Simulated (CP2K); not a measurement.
# Inner-shell spectrum of fluoroacetylene, part 2 of 2

Where do the core excitations of fluoroacetylene lie (C K and F K edges), and which settings decide that?

CP2K 2026.2; core excitations of fluoroacetylene by linear-response TDDFT with core-valence separation.

So far. Step 2 (Relaxing the start structure): The optimisation converged. Bond lengths (Å): C1–C2 1.205, C2–F3 1.292, C–H 1.068. Step 4 (GW2X correction, C K edge): Against PBEh(45%) in aug-cc-pVTZ, the leading lines move by +4.72 eV (C1, to 287.10) and +4.79 eV (C2, to 289.07).

### 5. F K edge, PBEh(45%), aug-cc-pVTZ

Level of this step: core excitations by linear-response TDDFT with core-valence separation, all-electron GAPW, PBEh(45%) (CP2K).

One atom of each bonding pattern is excited: F3 (bonded to C).

Input file run.inp:

```
&GLOBAL
  PROJECT mol
  RUN_TYPE ENERGY
  PRINT_LEVEL LOW
  PREFERRED_DIAG_LIBRARY SCALAPACK
&END GLOBAL
&FORCE_EVAL
  &DFT
    BASIS_SET_FILE_NAME EMSL_BASIS_SETS
    POTENTIAL_FILE_NAME POTENTIAL
    AUTO_BASIS RI_XAS MEDIUM
    CHARGE 0
    &MGRID
      CUTOFF 300
      REL_CUTOFF 50
      NGRIDS 5
    &END MGRID
    &QS
      METHOD GAPW
    &END QS
    &POISSON
      PERIODIC NONE
      PSOLVER WAVELET
    &END POISSON
    &SCF
      SCF_GUESS RESTART
      EPS_SCF 1.0E-07
      MAX_SCF 60
    &END SCF
    &XC
      &XC_FUNCTIONAL
        &HYB_GGA_XC_PBEH
          _BETA 0.45
        &END HYB_GGA_XC_PBEH
      &END XC_FUNCTIONAL
      &HF
        FRACTION 0.45
        &MEMORY
          MAX_MEMORY 3600
        &END MEMORY
      &END HF
    &END XC
    &XAS_TDP
      &DONOR_STATES
        DEFINE_EXCITED BY_INDEX
        ATOM_LIST 3
        STATE_TYPES 1s
        N_SEARCH 3
        LOCALIZE
      &END DONOR_STATES
      TAMM_DANCOFF T
      N_EXCITED 30
      GRID F 150 200
      &KERNEL
        RI_REGION 3
        &XC_FUNCTIONAL
          &HYB_GGA_XC_PBEH
            _BETA 0.45
          &END HYB_GGA_XC_PBEH
        &END XC_FUNCTIONAL
        &EXACT_EXCHANGE
          FRACTION 0.45
        &END EXACT_EXCHANGE
      &END KERNEL
    &END XAS_TDP
    &LOCALIZE
    &END LOCALIZE
  &END DFT
  &SUBSYS
    &CELL
      ABC 12 12 12
      PERIODIC NONE
    &END CELL
    &TOPOLOGY
      &CENTER_COORDINATES
      &END CENTER_COORDINATES
    &END TOPOLOGY
    &COORD
      C    -0.632190    0.015876    0.184293
      C     0.523884   -0.013926   -0.155539
      F     1.761529   -0.053725   -0.524964
      H    -1.653223    0.051775    0.496211
    &END COORD
    &KIND C
      BASIS_SET aug-cc-pVTZ
      POTENTIAL ALL
    &END KIND
    &KIND F
      BASIS_SET aug-cc-pVTZ
      POTENTIAL ALL
    &END KIND
    &KIND H
      BASIS_SET aug-cc-pVTZ
      POTENTIAL ALL
    &END KIND
  &END SUBSYS
&END FORCE_EVAL
```

Command:

```console
> OMP_NUM_THREADS=2 cp2k.psmp -i run.inp -o run.out
```

Numbers of over 12 decimals in the logs are rounded to 6 here.

Output:

```text
 [... SCF ...]
 Total energy:                                              -176.421588
 [...]
  # Start of calculations for donor state of type 1s for atom   3 of kind F
    The following localized MO(s) have been associated with the donor state(s)
    based on the overlap with the components of a minimal STO basis:
                                             Spin   MO index     overlap(sum)
                                                1          1          0.99858
    The next best overlap for spin 1 is 0.00000 for MO with index    1
    Mulliken population analysis retricted to the associated MO(s) yields:
                                                  Spin  MO index     charge
                                                     1         1      0.999
    Calculations done:
    First singlet XAS excitation energy (eV):                683.601195
  !===========================================================================!
  !     End of TDDFPT driven X-rays absorption spectroscopy calculations      !
  !===========================================================================!
 ENERGY| Total FORCE_EVAL ( QS ) energy [hartree]           -176.421588
```

Elapsed: 17 s, on 2 threads of Arm Neoverse V1, shared host; peak memory 1.6 GiB.

161 basis functions. The leading line of an atom is its first one with 35 % of the strongest within 2.5 eV of its lowest line over the strength cut. The first lines with a strength over 0.0015, states within 0.01 eV together:

```csv
atom,energy (eV),states,"strength, one atom"
F3 (bonded to C),683.60,1,0.0302
,685.77,2,0.0255
,686.48,1,0.0131
,687.41,2,0.0020
,689.27,1,0.0052
,689.99,1,0.0019
,690.88,2,0.0107
```

On this uncorrected scale the thresholds (GW2X ionisation energy less its shift, from the run below) lie at F3 687.7 eV; lines above them are discretised continuum.

Broadened with Gaussians of full width 0.5 eV, alike atoms added (oscillator strength per eV; rows of zeros left out):

```csv
E (eV),sum
683.00,0.001
683.25,0.014
683.50,0.051
683.75,0.044
684.00,0.010
684.25,0.001
685.25,0.002
685.50,0.021
685.75,0.048
686.00,0.029
686.25,0.018
686.50,0.025
686.75,0.011
687.00,0.002
687.25,0.003
687.50,0.003
687.75,0.001
688.75,0.001
689.00,0.005
689.25,0.010
689.50,0.006
689.75,0.003
690.00,0.004
690.25,0.002
690.50,0.004
690.75,0.016
691.00,0.017
691.25,0.005
691.50,0.002
691.75,0.004
692.00,0.002
694.25,0.001
694.50,0.003
694.75,0.008
695.00,0.008
695.25,0.002
696.25,0.002
696.50,0.005
```

### 6. GW2X correction, F K edge

Changed: GW2X switched on. The orbitals of the earlier run with this functional and basis are copied in, so most of the SCF is skipped.

run.inp: that of step 5 with these lines changed.

```diff
@@ -64,2 +64,4 @@
       &END KERNEL
+      &GW2X
+      &END GW2X
     &END XAS_TDP
```

Output:

```text
 [... SCF ...]
 Total energy:                                              -176.421588
 [...]
  # Start of calculations for donor state of type 1s for atom   3 of kind F
    The following localized MO(s) have been associated with the donor state(s)
    based on the overlap with the components of a minimal STO basis:
                                             Spin   MO index     overlap(sum)
                                                1          1          0.99858
[...]
4                        0.000045
      Final GW2X shift for this donor MO (eV):   4.518079
    Calculations done:
    First singlet XAS excitation energy (eV):                688.119274
    Ionization potentials for XPS (GW2X):                    692.208711
  !===========================================================================!
  !     End of TDDFPT driven X-rays absorption spectroscopy calculations      !
  !===========================================================================!
 ENERGY| Total FORCE_EVAL ( QS ) energy [hartree]           -175.704533
```

Elapsed: 18 s, on 2 threads; peak memory 1.7 GiB.

The closing ENERGY line (-175.705 Ha) differs from the SCF total energy (-176.422 Ha); it is printed after the GW2X step and isn't used here.

Against PBEh(45%) in aug-cc-pVTZ, the leading line moves by +4.52 eV, to 688.12 eV.

```
atom  GW2X shift (eV)  core ionisation energy (eV)  leading line (eV)  term value (eV)
  F3             4.52                       692.21             688.12             4.09
```

### 7. Another functional, C K edge

Changed: functional from PBEh(45%) to BHandHLYP.

Input file run.inp:

```
&GLOBAL
  PROJECT mol
  RUN_TYPE ENERGY
  PRINT_LEVEL LOW
  PREFERRED_DIAG_LIBRARY SCALAPACK
&END GLOBAL
&FORCE_EVAL
  &DFT
    BASIS_SET_FILE_NAME EMSL_BASIS_SETS
    POTENTIAL_FILE_NAME POTENTIAL
    AUTO_BASIS RI_XAS MEDIUM
    CHARGE 0
    &MGRID
      CUTOFF 300
      REL_CUTOFF 50
      NGRIDS 5
    &END MGRID
    &QS
      METHOD GAPW
    &END QS
    &POISSON
      PERIODIC NONE
      PSOLVER WAVELET
    &END POISSON
    &SCF
      SCF_GUESS ATOMIC
      EPS_SCF 1.0E-07
      MAX_SCF 60
    &END SCF
    &XC
      &XC_FUNCTIONAL
        &HYB_GGA_XC_BHANDHLYP
        &END HYB_GGA_XC_BHANDHLYP
      &END XC_FUNCTIONAL
      &HF
        FRACTION 0.5
        &MEMORY
          MAX_MEMORY 3600
        &END MEMORY
      &END HF
    &END XC
    &XAS_TDP
      &DONOR_STATES
        DEFINE_EXCITED BY_INDEX
        ATOM_LIST 1 2
        STATE_TYPES 1s 1s
        N_SEARCH 3
        LOCALIZE
      &END DONOR_STATES
      TAMM_DANCOFF T
      N_EXCITED 30
      GRID C 150 200
      &KERNEL
        RI_REGION 3
        &XC_FUNCTIONAL
          &HYB_GGA_XC_BHANDHLYP
          &END HYB_GGA_XC_BHANDHLYP
        &END XC_FUNCTIONAL
        &EXACT_EXCHANGE
          FRACTION 0.5
        &END EXACT_EXCHANGE
      &END KERNEL
    &END XAS_TDP
    &LOCALIZE
    &END LOCALIZE
  &END DFT
  &SUBSYS
    &CELL
      ABC 12 12 12
      PERIODIC NONE
    &END CELL
    &TOPOLOGY
      &CENTER_COORDINATES
      &END CENTER_COORDINATES
    &END TOPOLOGY
    &COORD
      C    -0.632190    0.015876    0.184293
      C     0.523884   -0.013926   -0.155539
      F     1.761529   -0.053725   -0.524964
      H    -1.653223    0.051775    0.496211
    &END COORD
    &KIND C
      BASIS_SET aug-cc-pVTZ
      POTENTIAL ALL
    &END KIND
    &KIND F
      BASIS_SET aug-cc-pVTZ
      POTENTIAL ALL
    &END KIND
    &KIND H
      BASIS_SET aug-cc-pVTZ
      POTENTIAL ALL
    &END KIND
  &END SUBSYS
&END FORCE_EVAL
```

Output:

```text
 [... SCF ...]
 Total energy:                                              -176.525191
 [...]
  # Start of calculations for donor state of type 1s for atom   1 of kind C
    The following localized MO(s) have been associated with the donor state(s)
    based on the overlap with the components of a minimal STO basis:
                                             Spin   MO index     overlap(sum)
                                                1          3          1.01125
[...]
Mulliken population analysis retricted to the associated MO(s) yields:
                                                  Spin  MO index     charge
                                                     1         2      1.015
    Calculations done:
    First singlet XAS excitation energy (eV):                286.175553
  !===========================================================================!
  !     End of TDDFPT driven X-rays absorption spectroscopy calculations      !
  !===========================================================================!
 ENERGY| Total FORCE_EVAL ( QS ) energy [hartree]           -176.525191
```

Wall time 50 s (2 threads); peak memory 1.7 GiB.

Against PBEh(45%) in aug-cc-pVTZ, the leading lines move by +1.92 eV (C1, to 284.30) and +1.90 eV (C2, to 286.18); the strength of C1's goes from 0.0951 to 0.1028.

### 8. Another functional, F K edge

Changed: functional from PBEh(45%) to PBE.

run.inp: that of step 5 with these lines changed.

```diff
@@ -25,3 +25,3 @@
     &SCF
-      SCF_GUESS RESTART
+      SCF_GUESS ATOMIC
       EPS_SCF 1.0E-07
@@ -31,12 +31,5 @@
       &XC_FUNCTIONAL
-        &HYB_GGA_XC_PBEH
-          _BETA 0.45
-        &END HYB_GGA_XC_PBEH
+        &PBE
+        &END PBE
       &END XC_FUNCTIONAL
-      &HF
-        FRACTION 0.45
-        &MEMORY
-          MAX_MEMORY 3600
-        &END MEMORY
-      &END HF
     &END XC
@@ -56,9 +49,5 @@
         &XC_FUNCTIONAL
-          &HYB_GGA_XC_PBEH
-            _BETA 0.45
-          &END HYB_GGA_XC_PBEH
+          &PBE
+          &END PBE
         &END XC_FUNCTIONAL
-        &EXACT_EXCHANGE
-          FRACTION 0.45
-        &END EXACT_EXCHANGE
       &END KERNEL
```

Output:

```text
 [... SCF ...]
 Total energy:                                              -176.422120
 [...]
  # Start of calculations for donor state of type 1s for atom   3 of kind F
    The following localized MO(s) have been associated with the donor state(s)
    based on the overlap with the components of a minimal STO basis:
                                             Spin   MO index     overlap(sum)
                                                1          1          0.99808
    The next best overlap for spin 1 is 0.00000 for MO with index    1
    Mulliken population analysis retricted to the associated MO(s) yields:
                                                  Spin  MO index     charge
                                                     1         1      0.998
    Calculations done:
    First singlet XAS excitation energy (eV):                661.969792
  !===========================================================================!
  !     End of TDDFPT driven X-rays absorption spectroscopy calculations      !
  !===========================================================================!
 ENERGY| Total FORCE_EVAL ( QS ) energy [hartree]           -176.422120
```

It took 33 s on 2 threads; peak memory 1 GiB; 52 s of CPU time.

For F3 the rule picks another line of the list in the two runs, so no shift is given.

### 9. Another functional, C K edge

Changed: functional from PBEh(45%) to PBE0.

Input file run.inp:

```
&GLOBAL
  PROJECT mol
  RUN_TYPE ENERGY
  PRINT_LEVEL LOW
  PREFERRED_DIAG_LIBRARY SCALAPACK
&END GLOBAL
&FORCE_EVAL
  &DFT
    BASIS_SET_FILE_NAME EMSL_BASIS_SETS
    POTENTIAL_FILE_NAME POTENTIAL
    AUTO_BASIS RI_XAS MEDIUM
    CHARGE 0
    &MGRID
      CUTOFF 300
      REL_CUTOFF 50
      NGRIDS 5
    &END MGRID
    &QS
      METHOD GAPW
    &END QS
    &POISSON
      PERIODIC NONE
      PSOLVER WAVELET
    &END POISSON
    &SCF
      SCF_GUESS ATOMIC
      EPS_SCF 1.0E-07
      MAX_SCF 60
    &END SCF
    &XC
      &XC_FUNCTIONAL
        &HYB_GGA_XC_PBEH
        &END HYB_GGA_XC_PBEH
      &END XC_FUNCTIONAL
      &HF
        FRACTION 0.25
        &MEMORY
          MAX_MEMORY 3600
        &END MEMORY
      &END HF
    &END XC
    &XAS_TDP
      &DONOR_STATES
        DEFINE_EXCITED BY_INDEX
        ATOM_LIST 1 2
        STATE_TYPES 1s 1s
        N_SEARCH 3
        LOCALIZE
      &END DONOR_STATES
      TAMM_DANCOFF T
      N_EXCITED 30
      GRID C 150 200
      &KERNEL
        RI_REGION 3
        &XC_FUNCTIONAL
          &HYB_GGA_XC_PBEH
          &END HYB_GGA_XC_PBEH
        &END XC_FUNCTIONAL
        &EXACT_EXCHANGE
          FRACTION 0.25
        &END EXACT_EXCHANGE
      &END KERNEL
    &END XAS_TDP
    &LOCALIZE
    &END LOCALIZE
  &END DFT
  &SUBSYS
    &CELL
      ABC 12 12 12
      PERIODIC NONE
    &END CELL
    &TOPOLOGY
      &CENTER_COORDINATES
      &END CENTER_COORDINATES
    &END TOPOLOGY
    &COORD
      C    -0.632190    0.015876    0.184293
      C     0.523884   -0.013926   -0.155539
      F     1.761529   -0.053725   -0.524964
      H    -1.653223    0.051775    0.496211
    &END COORD
    &KIND C
      BASIS_SET aug-cc-pVTZ
      POTENTIAL ALL
    &END KIND
    &KIND F
      BASIS_SET aug-cc-pVTZ
      POTENTIAL ALL
    &END KIND
    &KIND H
      BASIS_SET aug-cc-pVTZ
      POTENTIAL ALL
    &END KIND
  &END SUBSYS
&END FORCE_EVAL
```

Output:

```text
 [... SCF ...]
 Total energy:                                              -176.419900
 [...]
  # Start of calculations for donor state of type 1s for atom   1 of kind C
    The following localized MO(s) have been associated with the donor state(s)
    based on the overlap with the components of a minimal STO basis:
                                             Spin   MO index     overlap(sum)
                                                1          3          1.01501
[...]
Mulliken population analysis retricted to the associated MO(s) yields:
                                                  Spin  MO index     charge
                                                     1         2      1.020
    Calculations done:
    First singlet XAS excitation energy (eV):                278.847859
  !===========================================================================!
  !     End of TDDFPT driven X-rays absorption spectroscopy calculations      !
  !===========================================================================!
 ENERGY| Total FORCE_EVAL ( QS ) energy [hartree]           -176.419900
```

Elapsed: 49 s, on 2 threads; peak memory 1.7 GiB.

Against PBEh(45%) in aug-cc-pVTZ, the leading line moves by -5.46 eV, to 276.92 eV; the strength of C1's goes from 0.0951 to 0.0659. For C2 the rule picks another line of the list in the two runs, so no shift is given. The next line of C1 over the strength cut lies 1.19 eV higher, against 2.17.

### 10. GW2X on another functional, C K edge

Changed: functional from PBEh(45%) to PBE0 and GW2X switched on. The orbitals of the earlier run with this functional and basis are copied in, so most of the SCF is skipped.

Input file run.inp:

```
&GLOBAL
  PROJECT mol
  RUN_TYPE ENERGY
  PRINT_LEVEL LOW
  PREFERRED_DIAG_LIBRARY SCALAPACK
&END GLOBAL
&FORCE_EVAL
  &DFT
    BASIS_SET_FILE_NAME EMSL_BASIS_SETS
    POTENTIAL_FILE_NAME POTENTIAL
    AUTO_BASIS RI_XAS MEDIUM
    CHARGE 0
    &MGRID
      CUTOFF 300
      REL_CUTOFF 50
      NGRIDS 5
    &END MGRID
    &QS
      METHOD GAPW
    &END QS
    &POISSON
      PERIODIC NONE
      PSOLVER WAVELET
    &END POISSON
    &SCF
      SCF_GUESS RESTART
      EPS_SCF 1.0E-07
      MAX_SCF 60
    &END SCF
    &XC
      &XC_FUNCTIONAL
        &HYB_GGA_XC_PBEH
        &END HYB_GGA_XC_PBEH
      &END XC_FUNCTIONAL
      &HF
        FRACTION 0.25
        &MEMORY
          MAX_MEMORY 3600
        &END MEMORY
      &END HF
    &END XC
    &XAS_TDP
      &DONOR_STATES
        DEFINE_EXCITED BY_INDEX
        ATOM_LIST 1 2
        STATE_TYPES 1s 1s
        N_SEARCH 3
        LOCALIZE
      &END DONOR_STATES
      TAMM_DANCOFF T
      N_EXCITED 30
      GRID C 150 200
      &KERNEL
        RI_REGION 3
        &XC_FUNCTIONAL
          &HYB_GGA_XC_PBEH
          &END HYB_GGA_XC_PBEH
        &END XC_FUNCTIONAL
        &EXACT_EXCHANGE
          FRACTION 0.25
        &END EXACT_EXCHANGE
      &END KERNEL
      &GW2X
      &END GW2X
    &END XAS_TDP
    &LOCALIZE
    &END LOCALIZE
  &END DFT
  &SUBSYS
    &CELL
      ABC 12 12 12
      PERIODIC NONE
    &END CELL
    &TOPOLOGY
      &CENTER_COORDINATES
      &END CENTER_COORDINATES
    &END TOPOLOGY
    &COORD
      C    -0.632190    0.015876    0.184293
      C     0.523884   -0.013926   -0.155539
      F     1.761529   -0.053725   -0.524964
      H    -1.653223    0.051775    0.496211
    &END COORD
    &KIND C
      BASIS_SET aug-cc-pVTZ
      POTENTIAL ALL
    &END KIND
    &KIND F
      BASIS_SET aug-cc-pVTZ
      POTENTIAL ALL
    &END KIND
    &KIND H
      BASIS_SET aug-cc-pVTZ
      POTENTIAL ALL
    &END KIND
  &END SUBSYS
&END FORCE_EVAL
```

Output:

```text
 [... SCF ...]
 Total energy:                                              -176.419900
 [...]
  # Start of calculations for donor state of type 1s for atom   1 of kind C
    The following localized MO(s) have been associated with the donor state(s)
    based on the overlap with the components of a minimal STO basis:
                                             Spin   MO index     overlap(sum)
                                                1          3          1.01501
[...]
4                        0.000008
      Final GW2X shift for this donor MO (eV):  11.831551
    Calculations done:
    First singlet XAS excitation energy (eV):                290.679404
    Ionization potentials for XPS (GW2X):                    292.871475
  !===========================================================================!
  !     End of TDDFPT driven X-rays absorption spectroscopy calculations      !
  !===========================================================================!
 ENERGY| Total FORCE_EVAL ( QS ) energy [hartree]           -175.696336
```

It took 24 s on 2 threads; peak memory 1.8 GiB; 40 s of CPU time.

The closing ENERGY line (-175.696 Ha) differs from the SCF total energy (-176.420 Ha); it is printed after the GW2X step and isn't used here.

Against PBEh(45%) in aug-cc-pVTZ, the leading line moves by +6.30 eV, to 288.68 eV. For C2 the rule picks another line of the list in the two runs, so no shift is given. The next line of C1 over the strength cut lies 1.19 eV higher, against 2.17.

```
atom  GW2X shift (eV)  core ionisation energy (eV)  leading line (eV)  term value (eV)
  C1            11.76                       290.56             288.68             1.88
  C2            11.83                       292.87             290.86             2.01
```

### 11. The C K edge level by level

```
           level  exact exchange (%)  C1 (eV)  C2 (eV)
            PBE0                  25   276.92  279.02*
       PBEh(45%)                  45   282.38   284.28
       BHandHLYP                  50   284.30   286.18
     PBE0 + GW2X                  25   288.68  290.86*
PBEh(45%) + GW2X                  45   287.10   289.07
```

Leading lines; a star marks one with a weaker line over the strength cut below it.

### 12. The F K edge level by level

| level | exact exchange (%) | F3 (eV) |
| --- | --- | --- |
| PBE | 0 | 662.74* |
| PBEh(45%) | 45 | 683.60 |
| PBEh(45%) + GW2X | 45 | 688.12 |

Leading lines; a star marks one with a weaker line over the strength cut below it.

### 13. What came out

- C 1s ionisation energy, PBEh(45%) + GW2X: C1 290.99 and C2 293.35 eV
- F 1s ionisation energy, PBEh(45%) + GW2X: F3 692.21 eV
- C K edge, leading lines, PBEh(45%) + GW2X: C1 287.10 eV and C2 289.07 eV
- F K edge, leading lines, PBEh(45%) + GW2X: F3 688.12 eV

**Reading.** With GW2X the ionisation energy of C1 follows the functional less (290.56 and 290.99 eV) than the term value does (1.88 and 3.89 eV). At the C K edge the leading line of C1 moves from 276.9 eV (PBE0) to 284.3 eV (BHandHLYP); with GW2X it lies at 288.7 eV (PBE0) and 287.1 eV (PBEh(45%)). At PBEh(45%) + GW2X the leading lines run from C1 (bonded to C and H) to C2 (bonded to C and F) over 1.97 eV. Lines are vertical, at one geometry, with no vibrational structure. GW2X ionisation energies and lines can be off by 1 to 2 eV either way, and a good line position may hide errors that cancel. These values hold no scalar relativity, about 0.1 eV for C 1s. Rydberg lines, and the discretised continuum above threshold, depend on the basis and the box.

[Banner, clock and machine lines of the logs are left out without a mark of their own.]

[Logs are printed without paths, hosts, clocks, repeated set-up lines and the standing remarks that a program may print on its own settings, such as how far it seeks lower states.]

[Hosts, paths, dates, database ids (printed as entryN), source tags and the programs' standing remarks are cut or masked in the printed files.]
